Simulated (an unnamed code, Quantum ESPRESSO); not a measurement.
# Os(0001), 4 layers, one monolayer of F on fcc sites against a metal electrode, part 3 of 6

How does the Fermi level of Os(0001), 4 layers, one monolayer of F on fcc sites move as charge is added against a counter-electrode?

Quantum ESPRESSO 7.5; plane-wave DFT, PBE, GBRV ultrasoft pseudopotentials; geometry by the unnamed code with PAW datasets.

So far. Step 3 (Self-consistent run: charge -0.0195 e): Gauss's law asks for a slope of 180.95 q/A = -0.543 eV/Å in the gap; the run gives -0.542. Step 4 (SCF with pw.x: charge -0.0098 e): The electrode's potential over the Fermi level goes from 4.583 to 6.057 eV, the far face's from 5.352 to 5.360 eV.

### 5. SCF with pw.x

Contents of q2.in:

```
&control
  prefix = 'q2'
  outdir = './out'
  pseudo_dir = './pseudo'
  calculation = 'scf'
  tprnfor = .true.
/
&system
  ibrav = 0
  nat = 5
  ntyp = 2
  ecutwfc = 40
  ecutrho = 200
  occupations = 'smearing'
  smearing = 'mv'
  degauss = 0.02
  assume_isolated = 'esm'
  esm_bc = 'bc3'
  tot_charge = 0.0
/
&electrons
  conv_thr = 1e-08
  mixing_beta = 0.4
  electron_maxstep = 120
  mixing_mode = 'local-TF'
  startingpot = 'file'
/
ATOMIC_SPECIES
  Os  190.2300  os_pbe_v1.2.uspp.F.UPF
  F   18.9984  f_pbe_v1.4.uspp.F.UPF
CELL_PARAMETERS angstrom
  2.74000000001769 0.00000000000000 0.00000000000000
  1.37000000000884 2.37290960638468 0.00000000000000
  0.00000000000000 0.00000000000000 24.48969000000000
ATOMIC_POSITIONS crystal
  Os  0.666666666667 0.666666666667 -0.068350674544
  Os  -0.000000000000 -0.000000000000 0.019981599156
  Os  0.666666666667 0.666666666667 0.109861094108
  Os  -0.000000000000 -0.000000000000 0.194647382651
  F   0.333333333333 0.333333333333 0.262718181850
K_POINTS automatic
  12 12 1 0 0 0
```

The run is started by

```console
cp -r out/q1.save out/q2.save
OMP_NUM_THREADS=1 mpirun -n 4 pw.x -nk 4 -in q2.in > q2.out
```

Output:

```text
[banner, memory and clock lines left out]
Program PWSCF v.7.5 starts
[...]
Message from routine setup:
[...]
number of electrons       =        71.00
     number of Kohn-Sham states=           43
     kinetic-energy cutoff     =      40.0000  Ry
     charge density cutoff     =     200.0000  Ry
[...]
number of k points=    19  Marzari-Vanderbilt smearing, width (Ry)=  0.0200
[...]
Dense  grid:    51371 G-vectors     FFT dimensions: (  24,  24, 216)
[...]
The initial density is read from file :
[...]
negative rho (up, down):  4.986E-01 0.000E+00
     Starting wfcs are   56 randomized atomic wfcs
[...]
negative rho (up, down):  4.987E-01 0.000E+00
[...]
estimated scf accuracy    <       1.74950704 Ry
[...]
negative rho (up, down):  4.989E-01 0.000E+00
[...]
estimated scf accuracy    <       0.01711046 Ry
[...]
negative rho (up, down):  4.990E-01 0.000E+00
[...]
estimated scf accuracy    <       0.00610269 Ry
[...]
negative rho (up, down):  4.989E-01 0.000E+00
[...]
estimated scf accuracy    <       0.00199492 Ry
[...]
negative rho (up, down):  4.987E-01 0.000E+00
[...]
estimated scf accuracy    <       0.00169113 Ry
[...]
negative rho (up, down):  4.981E-01 0.000E+00
[...]
estimated scf accuracy    <       0.00229945 Ry
[...]
negative rho (up, down):  4.983E-01 0.000E+00
[...]
estimated scf accuracy    <       0.00021820 Ry
[...]
negative rho (up, down):  4.983E-01 0.000E+00
[...]
estimated scf accuracy    <       0.00012697 Ry
[...]
negative rho (up, down):  4.986E-01 0.000E+00
[...]
estimated scf accuracy    <       0.00005536 Ry
[...]
negative rho (up, down):  4.985E-01 0.000E+00
[...]
estimated scf accuracy    <       0.00065850 Ry
[...]
negative rho (up, down):  4.985E-01 0.000E+00
[...]
estimated scf accuracy    <       0.00031690 Ry
[...]
negative rho (up, down):  4.985E-01 0.000E+00
[...]
estimated scf accuracy    <       0.00017195 Ry
[...]
negative rho (up, down):  4.985E-01 0.000E+00
[...]
estimated scf accuracy    <       0.00007531 Ry
[...]
negative rho (up, down):  4.986E-01 0.000E+00
[...]
estimated scf accuracy    <       0.00000164 Ry
[...]
negative rho (up, down):  4.986E-01 0.000E+00
[...]
estimated scf accuracy    <       0.00000287 Ry
[...]
negative rho (up, down):  4.986E-01 0.000E+00
[...]
estimated scf accuracy    <       0.00000449 Ry
[...]
negative rho (up, down):  4.987E-01 0.000E+00
[...]
estimated scf accuracy    <       0.00000085 Ry
[...]
negative rho (up, down):  4.986E-01 0.000E+00
[...]
estimated scf accuracy    <       0.00000045 Ry
[...]
negative rho (up, down):  4.986E-01 0.000E+00
[...]
estimated scf accuracy    <       0.00000006 Ry
[...]
negative rho (up, down):  4.986E-01 0.000E+00
[...]
estimated scf accuracy    <       0.00000006 Ry
[...]
negative rho (up, down):  4.986E-01 0.000E+00
[...]
estimated scf accuracy    <       0.00000005 Ry
[...]
negative rho (up, down):  4.987E-01 0.000E+00
[...]
estimated scf accuracy    <       0.00000002 Ry
[...]
negative rho (up, down):  4.987E-01 0.000E+00
[...]
estimated scf accuracy    <       0.00000003 Ry
[...]
negative rho (up, down):  4.987E-01 0.000E+00
[...]
the Fermi energy is    -7.5484 ev
!    total energy              =    -842.75735112 Ry
     estimated scf accuracy    <          7.8E-09 Ry
     smearing contrib. (-TS)   =      -0.00113954 Ry
     internal energy E=F+TS    =    -842.75621158 Ry
[...]
one-electron contribution =  -88965.95279397 Ry
     hartree contribution      =   44451.41418733 Ry
     xc contribution           =    -158.98586449 Ry
     ewald contribution        =   43830.76825955 Ry
     convergence has been achieved in  24 iterations
     negative rho (up, down):  4.987E-01 0.000E+00
[...]
Total force =     0.027337     Total SCF correction =     0.000626
[...]
```

Read from the output:

- Fermi energy: -7.548 eV
- vacuum line at the lower end of the cell, over the Fermi level: 5.361 eV
- slope of the potential above: -3.11e-5 eV/Å
- vacuum line at the upper end of the cell, over the Fermi level: 7.548 eV

The run needed 24 iterations to bring the estimated error under 1e-08 Ry.

The electrode's potential over the Fermi level goes from 6.057 to 7.548 eV, the far face's from 5.360 to 5.361 eV.

### 6. Ground state: charge 0.0098 e

q3.in, as its differences from the input of step 5:

```diff
@@ -1,3 +1,3 @@
 &control
-  prefix = 'q2'
+  prefix = 'q3'
   outdir = './out'
@@ -18,3 +18,3 @@
   esm_bc = 'bc3'
-  tot_charge = 0.0
+  tot_charge = 0.0098
 /
```

The run is started by

```console
cp -r out/q2.save out/q3.save
OMP_NUM_THREADS=1 mpirun -n 4 pw.x -nk 4 -in q3.in > q3.out
```

Output:

```text
[banner, memory and clock lines left out]
Program PWSCF v.7.5 starts
[...]
Message from routine setup:
[...]
number of electrons       =        70.99
     number of Kohn-Sham states=           43
     kinetic-energy cutoff     =      40.0000  Ry
     charge density cutoff     =     200.0000  Ry
[...]
number of k points=    19  Marzari-Vanderbilt smearing, width (Ry)=  0.0200
[...]
Dense  grid:    51371 G-vectors     FFT dimensions: (  24,  24, 216)
[...]
The initial density is read from file :
[...]
negative rho (up, down):  4.986E-01 0.000E+00
     Starting wfcs are   56 randomized atomic wfcs
[...]
negative rho (up, down):  4.987E-01 0.000E+00
[...]
estimated scf accuracy    <       1.74228704 Ry
[...]
negative rho (up, down):  4.989E-01 0.000E+00
[...]
estimated scf accuracy    <       0.01698874 Ry
[...]
negative rho (up, down):  4.990E-01 0.000E+00
[...]
estimated scf accuracy    <       0.00557043 Ry
[...]
negative rho (up, down):  4.989E-01 0.000E+00
[...]
estimated scf accuracy    <       0.00195181 Ry
[...]
negative rho (up, down):  4.987E-01 0.000E+00
[...]
estimated scf accuracy    <       0.00153070 Ry
[...]
negative rho (up, down):  4.982E-01 0.000E+00
[...]
estimated scf accuracy    <       0.00212856 Ry
[...]
negative rho (up, down):  4.983E-01 0.000E+00
[...]
estimated scf accuracy    <       0.00019995 Ry
[...]
negative rho (up, down):  4.984E-01 0.000E+00
[...]
estimated scf accuracy    <       0.00011909 Ry
[...]
negative rho (up, down):  4.987E-01 0.000E+00
[...]
estimated scf accuracy    <       0.00005303 Ry
[...]
negative rho (up, down):  4.986E-01 0.000E+00
[...]
estimated scf accuracy    <       0.00063821 Ry
[...]
negative rho (up, down):  4.985E-01 0.000E+00
[...]
estimated scf accuracy    <       0.00032628 Ry
[...]
negative rho (up, down):  4.986E-01 0.000E+00
[...]
estimated scf accuracy    <       0.00010762 Ry
[...]
negative rho (up, down):  4.986E-01 0.000E+00
[...]
estimated scf accuracy    <       0.00006453 Ry
[...]
negative rho (up, down):  4.986E-01 0.000E+00
[...]
estimated scf accuracy    <       0.00000985 Ry
[...]
negative rho (up, down):  4.986E-01 0.000E+00
[...]
estimated scf accuracy    <       0.00000604 Ry
[...]
negative rho (up, down):  4.986E-01 0.000E+00
[...]
estimated scf accuracy    <       0.00000563 Ry
[...]
negative rho (up, down):  4.987E-01 0.000E+00
[...]
estimated scf accuracy    <       0.00000400 Ry
[...]
negative rho (up, down):  4.987E-01 0.000E+00
[...]
estimated scf accuracy    <       0.00000085 Ry
[...]
negative rho (up, down):  4.987E-01 0.000E+00
[...]
estimated scf accuracy    <       0.00000226 Ry
[...]
negative rho (up, down):  4.987E-01 0.000E+00
[...]
estimated scf accuracy    <       0.00000096 Ry
[...]
negative rho (up, down):  4.987E-01 0.000E+00
[...]
estimated scf accuracy    <       0.00000077 Ry
[...]
negative rho (up, down):  4.987E-01 0.000E+00
[...]
estimated scf accuracy    <       0.00000091 Ry
[...]
negative rho (up, down):  4.987E-01 0.000E+00
[...]
estimated scf accuracy    <       0.00000065 Ry
[...]
negative rho (up, down):  4.987E-01 0.000E+00
[...]
estimated scf accuracy    <       0.00000024 Ry
[...]
negative rho (up, down):  4.987E-01 0.000E+00
[...]
estimated scf accuracy    <       0.00000012 Ry
[...]
negative rho (up, down):  4.987E-01 0.000E+00
[...]
estimated scf accuracy    <       0.00000003 Ry
[...]
negative rho (up, down):  4.987E-01 0.000E+00
[...]
the Fermi energy is    -9.0416 ev
!    total energy              =    -842.75137699 Ry
     estimated scf accuracy    <          3.7E-09 Ry
     smearing contrib. (-TS)   =      -0.00120083 Ry
     internal energy E=F+TS    =    -842.75017616 Ry
[...]
one-electron contribution =  -88958.18420334 Ry
     hartree contribution      =   44443.64207669 Ry
     xc contribution           =    -158.97630906 Ry
     ewald contribution        =   43830.76825955 Ry
     convergence has been achieved in  27 iterations
     negative rho (up, down):  4.987E-01 0.000E+00
[...]
Total force =     0.027761     Total SCF correction =     0.000542
[...]
```

Read from the output:

| Quantity | Value |
| --- | --- |
| Fermi energy | -9.042 eV |
| slope of the potential above | 0.2725 eV/Å |
| vacuum line at the upper end of the cell, over the Fermi level | 9.042 eV |

The electrode's potential over the Fermi level goes from 7.548 to 9.042 eV, the far face's from 5.361 to 5.361 eV.

### 7. Self-consistent run: charge 0.0195 e

q4.in, as its differences from the input of step 6:

```diff
@@ -1,3 +1,3 @@
 &control
-  prefix = 'q3'
+  prefix = 'q4'
   outdir = './out'
@@ -18,3 +18,3 @@
   esm_bc = 'bc3'
-  tot_charge = 0.0098
+  tot_charge = 0.0195
 /
```

The run is started by

```console
cp -r out/q3.save out/q4.save
OMP_NUM_THREADS=1 mpirun -n 4 pw.x -nk 4 -in q4.in > q4.out
```

Output:

```text
[banner, memory and clock lines left out]
Program PWSCF v.7.5 starts
[...]
Message from routine setup:
[...]
number of electrons       =        70.98
     number of Kohn-Sham states=           43
     kinetic-energy cutoff     =      40.0000  Ry
     charge density cutoff     =     200.0000  Ry
[...]
number of k points=    19  Marzari-Vanderbilt smearing, width (Ry)=  0.0200
[...]
Dense  grid:    51371 G-vectors     FFT dimensions: (  24,  24, 216)
[...]
The initial density is read from file :
[...]
negative rho (up, down):  4.986E-01 0.000E+00
     Starting wfcs are   56 randomized atomic wfcs
[...]
negative rho (up, down):  4.988E-01 0.000E+00
[...]
estimated scf accuracy    <       1.70997861 Ry
[...]
negative rho (up, down):  4.989E-01 0.000E+00
[...]
estimated scf accuracy    <       0.01691707 Ry
[...]
negative rho (up, down):  4.990E-01 0.000E+00
[...]
estimated scf accuracy    <       0.00511776 Ry
[...]
negative rho (up, down):  4.989E-01 0.000E+00
[...]
estimated scf accuracy    <       0.00189999 Ry
[...]
negative rho (up, down):  4.988E-01 0.000E+00
[...]
estimated scf accuracy    <       0.00157870 Ry
[...]
negative rho (up, down):  4.982E-01 0.000E+00
[...]
estimated scf accuracy    <       0.00217972 Ry
[...]
negative rho (up, down):  4.983E-01 0.000E+00
[...]
estimated scf accuracy    <       0.00025008 Ry
[...]
negative rho (up, down):  4.984E-01 0.000E+00
[...]
estimated scf accuracy    <       0.00013939 Ry
[...]
negative rho (up, down):  4.987E-01 0.000E+00
[...]
estimated scf accuracy    <       0.00005702 Ry
[...]
negative rho (up, down):  4.986E-01 0.000E+00
[...]
estimated scf accuracy    <       0.00061611 Ry
[...]
negative rho (up, down):  4.986E-01 0.000E+00
[...]
estimated scf accuracy    <       0.00033245 Ry
[...]
negative rho (up, down):  4.986E-01 0.000E+00
[...]
estimated scf accuracy    <       0.00012619 Ry
[...]
negative rho (up, down):  4.986E-01 0.000E+00
[...]
estimated scf accuracy    <       0.00006947 Ry
[...]
negative rho (up, down):  4.987E-01 0.000E+00
[...]
estimated scf accuracy    <       0.00000185 Ry
[...]
negative rho (up, down):  4.987E-01 0.000E+00
[...]
estimated scf accuracy    <       0.00000282 Ry
[...]
negative rho (up, down):  4.987E-01 0.000E+00
[...]
estimated scf accuracy    <       0.00000427 Ry
[...]
negative rho (up, down):  4.987E-01 0.000E+00
[...]
estimated scf accuracy    <       0.00000047 Ry
[...]
negative rho (up, down):  4.987E-01 0.000E+00
[...]
estimated scf accuracy    <       0.00000026 Ry
[...]
negative rho (up, down):  4.987E-01 0.000E+00
[...]
estimated scf accuracy    <       0.00000014 Ry
[...]
negative rho (up, down):  4.987E-01 0.000E+00
[...]
estimated scf accuracy    <       0.00000016 Ry
[...]
negative rho (up, down):  4.988E-01 0.000E+00
[...]
estimated scf accuracy    <       0.00000005 Ry
[...]
negative rho (up, down):  4.988E-01 0.000E+00
[...]
the Fermi energy is   -10.5223 ev
!    total energy              =    -842.74440363 Ry
     estimated scf accuracy    <          8.8E-09 Ry
     smearing contrib. (-TS)   =      -0.00125948 Ry
     internal energy E=F+TS    =    -842.74314415 Ry
[...]
one-electron contribution =  -88950.47298465 Ry
     hartree contribution      =   44435.92839872 Ry
     xc contribution           =    -158.96681776 Ry
     ewald contribution        =   43830.76825955 Ry
     convergence has been achieved in  22 iterations
     negative rho (up, down):  4.988E-01 0.000E+00
[...]
Total force =     0.028858     Total SCF correction =     0.000863
[...]
```

This step gave:

* Fermi energy: -10.52 eV
* vacuum line at the lower end of the cell, over the Fermi level: 5.359 eV
* slope of the potential above: 0.5423 eV/Å
* vacuum line at the upper end of the cell, over the Fermi level: 10.52 eV

The electrode's potential over the Fermi level goes from 9.042 to 10.523 eV, the far face's from 5.361 to 5.359 eV.

### 8. Ground state: charge 0.039 e

q5.in, as its differences from the input of step 7:

```diff
@@ -1,3 +1,3 @@
 &control
-  prefix = 'q4'
+  prefix = 'q5'
   outdir = './out'
@@ -18,3 +18,3 @@
   esm_bc = 'bc3'
-  tot_charge = 0.0195
+  tot_charge = 0.039
 /
```

The run is started by

```console
cp -r out/q4.save out/q5.save
OMP_NUM_THREADS=1 mpirun -n 4 pw.x -nk 4 -in q5.in > q5.out
```

Output:

```text
[banner, memory and clock lines left out]
Program PWSCF v.7.5 starts
[...]
Message from routine setup:
[...]
number of electrons       =        70.96
     number of Kohn-Sham states=           43
     kinetic-energy cutoff     =      40.0000  Ry
     charge density cutoff     =     200.0000  Ry
[...]
number of k points=    19  Marzari-Vanderbilt smearing, width (Ry)=  0.0200
[...]
Dense  grid:    51371 G-vectors     FFT dimensions: (  24,  24, 216)
[...]
The initial density is read from file :
[...]
negative rho (up, down):  4.986E-01 0.000E+00
     Starting wfcs are   56 randomized atomic wfcs
[...]
negative rho (up, down):  4.988E-01 0.000E+00
[...]
estimated scf accuracy    <       6.00517012 Ry
[...]
negative rho (up, down):  4.997E-01 0.000E+00
[...]
estimated scf accuracy    <       0.17778886 Ry
[...]
negative rho (up, down):  5.001E-01 0.000E+00
[...]
estimated scf accuracy    <       0.01869460 Ry
[...]
negative rho (up, down):  5.001E-01 0.000E+00
[...]
estimated scf accuracy    <       0.00838042 Ry
[...]
negative rho (up, down):  4.995E-01 0.000E+00
[...]
estimated scf accuracy    <       0.00572275 Ry
[...]
negative rho (up, down):  4.983E-01 0.000E+00
[...]
estimated scf accuracy    <       0.00946724 Ry
[...]
negative rho (up, down):  4.982E-01 0.000E+00
[...]
estimated scf accuracy    <       0.00054383 Ry
[...]
negative rho (up, down):  4.983E-01 0.000E+00
[...]
estimated scf accuracy    <       0.00190665 Ry
[...]
negative rho (up, down):  4.987E-01 0.000E+00
[...]
estimated scf accuracy    <       0.00133404 Ry
[...]
negative rho (up, down):  4.987E-01 0.000E+00
[...]
estimated scf accuracy    <       0.00055857 Ry
[...]
negative rho (up, down):  4.985E-01 0.000E+00
[...]
estimated scf accuracy    <       0.00048356 Ry
[...]
negative rho (up, down):  4.987E-01 0.000E+00
[...]
estimated scf accuracy    <       0.00025264 Ry
[...]
negative rho (up, down):  4.986E-01 0.000E+00
[...]
estimated scf accuracy    <       0.00088612 Ry
[...]
negative rho (up, down):  4.986E-01 0.000E+00
[...]
estimated scf accuracy    <       0.00031328 Ry
[...]
negative rho (up, down):  4.987E-01 0.000E+00
[...]
estimated scf accuracy    <       0.00004482 Ry
[...]
negative rho (up, down):  4.987E-01 0.000E+00
[...]
estimated scf accuracy    <       0.00003189 Ry
[...]
negative rho (up, down):  4.987E-01 0.000E+00
[...]
estimated scf accuracy    <       0.00003564 Ry
[...]
negative rho (up, down):  4.987E-01 0.000E+00
[...]
estimated scf accuracy    <       0.00000310 Ry
[...]
negative rho (up, down):  4.988E-01 0.000E+00
[...]
estimated scf accuracy    <       0.00000129 Ry
[...]
negative rho (up, down):  4.988E-01 0.000E+00
[...]
estimated scf accuracy    <       0.00000103 Ry
[...]
negative rho (up, down):  4.988E-01 0.000E+00
[...]
estimated scf accuracy    <       0.00000077 Ry
[...]
negative rho (up, down):  4.988E-01 0.000E+00
[...]
estimated scf accuracy    <       0.00000116 Ry
[...]
negative rho (up, down):  4.988E-01 0.000E+00
[...]
estimated scf accuracy    <       0.00000002 Ry
[...]
negative rho (up, down):  4.988E-01 0.000E+00
[...]
estimated scf accuracy    <       0.00000004 Ry
[...]
negative rho (up, down):  4.988E-01 0.000E+00
[...]
estimated scf accuracy    <       0.00000002 Ry
[...]
negative rho (up, down):  4.988E-01 0.000E+00
[...]
estimated scf accuracy    <       0.00000003 Ry
[...]
negative rho (up, down):  4.988E-01 0.000E+00
[...]
the Fermi energy is   -13.5044 ev
!    total energy              =    -842.72718745 Ry
     estimated scf accuracy    <          1.9E-09 Ry
     smearing contrib. (-TS)   =      -0.00137128 Ry
     internal energy E=F+TS    =    -842.72581617 Ry
[...]
one-electron contribution =  -88934.95128631 Ry
     hartree contribution      =   44420.40466976 Ry
     xc contribution           =    -158.94745917 Ry
     ewald contribution        =   43830.76825955 Ry
     convergence has been achieved in  27 iterations
     negative rho (up, down):  4.988E-01 0.000E+00
[...]
Total force =     0.032934     Total SCF correction =     0.000370
[...]
```

Read from the output:

| Quantity | Value |
| --- | --- |
| Fermi energy | -13.50 eV |
| vacuum line at the lower end of the cell, over the Fermi level | 5.360 eV |
| slope of the potential above | 1.085 eV/Å |
| vacuum line at the upper end of the cell, over the Fermi level | 13.51 eV |

The electrode's potential over the Fermi level goes from 10.523 to 13.505 eV, the far face's from 5.359 to 5.360 eV.

Gauss's law asks for a slope of 180.95 q/A = 1.085 eV/Å in the gap; the run gives 1.085.

Each curve counts from the Fermi level of its own run.

The potential energy (potential at -0.0195 e) oscillates, so the rows of the table below give means over windows of 1.13 Å about each position, cut where the curve ends. Its maxima inside the range that stand out by 2 % of the span (Å: eV): -1.7: -10.6, -0.6: -2.80, 0.5: -11.2, 1.6: -2.69, 2.7: -11.3, 3.7: -3.89, 4.8: -11.1, 5.9: -1.80, 7.7: 6.88. Its minima: -2.0: -13.6, -1.2: -14.0, 0.1: -14.4, 0.9: -14.5, 2.3: -14.5, 3.1: -14.5, 4.3: -14.3, 5.2: -14.8, 6.3: -6.18.

The runs together. The potential energy by z; means over each step:

| z (Å) | potential at -0.0195 e (eV) | potential at -0.0098 e (eV) | potential at 0 e (eV) | potential at 0.0098 e (eV) | potential at 0.0195 e (eV) | potential at 0.039 e (eV) |
| --- | --- | --- | --- | --- | --- | --- |
| -11.68 | 5.35 | 5.36 | 5.36 | 5.36 | 5.36 | 5.36 |
| -10.55 | 5.35 | 5.36 | 5.36 | 5.36 | 5.36 | 5.36 |
| -9.42 | 5.35 | 5.36 | 5.36 | 5.36 | 5.36 | 5.36 |
| -8.29 | 5.35 | 5.36 | 5.36 | 5.36 | 5.36 | 5.36 |
| -7.16 | 5.35 | 5.36 | 5.36 | 5.36 | 5.36 | 5.36 |
| -6.03 | 5.35 | 5.36 | 5.36 | 5.36 | 5.36 | 5.36 |
| -4.90 | 5.33 | 5.33 | 5.34 | 5.34 | 5.33 | 5.34 |
| -3.77 | 4.86 | 4.87 | 4.87 | 4.87 | 4.87 | 4.87 |
| -2.64 | -3.17 | -3.16 | -3.16 | -3.16 | -3.17 | -3.17 |
| -1.51 | -12.0 | -11.9 | -11.9 | -11.9 | -11.9 | -12.0 |
| -0.38 | -7.62 | -7.61 | -7.61 | -7.61 | -7.61 | -7.61 |
| 0.75 | -11.9 | -11.9 | -11.9 | -11.9 | -11.9 | -11.9 |
| 1.88 | -7.91 | -7.91 | -7.91 | -7.91 | -7.91 | -7.91 |
| 3.01 | -11.6 | -11.6 | -11.6 | -11.6 | -11.6 | -11.6 |
| 4.14 | -9.55 | -9.56 | -9.56 | -9.57 | -9.57 | -9.58 |
| 5.27 | -10.1 | -10.1 | -10.1 | -10.1 | -10.1 | -10.1 |
| 6.40 | -2.80 | -2.75 | -2.69 | -2.64 | -2.58 | -2.47 |
| 7.53 | 6.41 | 6.63 | 6.86 | 7.08 | 7.31 | 7.77 |
| 8.66 | 6.52 | 7.03 | 7.54 | 8.06 | 8.57 | 9.61 |
| 9.79 | 5.91 | 6.73 | 7.55 | 8.37 | 9.19 | 10.8 |
| 10.92 | 5.30 | 6.42 | 7.55 | 8.68 | 9.81 | 12.1 |
| 12.05 | 4.82 | 6.18 | 7.55 | 8.92 | 10.3 | 13.0 |

(Part 3 of 6 ends here.)

[Logs are printed without paths, hosts, clocks, repeated set-up lines and the standing remarks that a program may print on its own settings, such as how far it seeks lower states.]

[Hosts, paths, dates, database ids (printed as entryN), source tags and the programs' standing remarks are cut or masked in the printed files.]

[Maps of the electrostatic potential energy from the unnamed code leave out the sawtooth potential of an applied field or a dipole correction, so their vacuum need not be flat; planar profiles and work functions include it.]
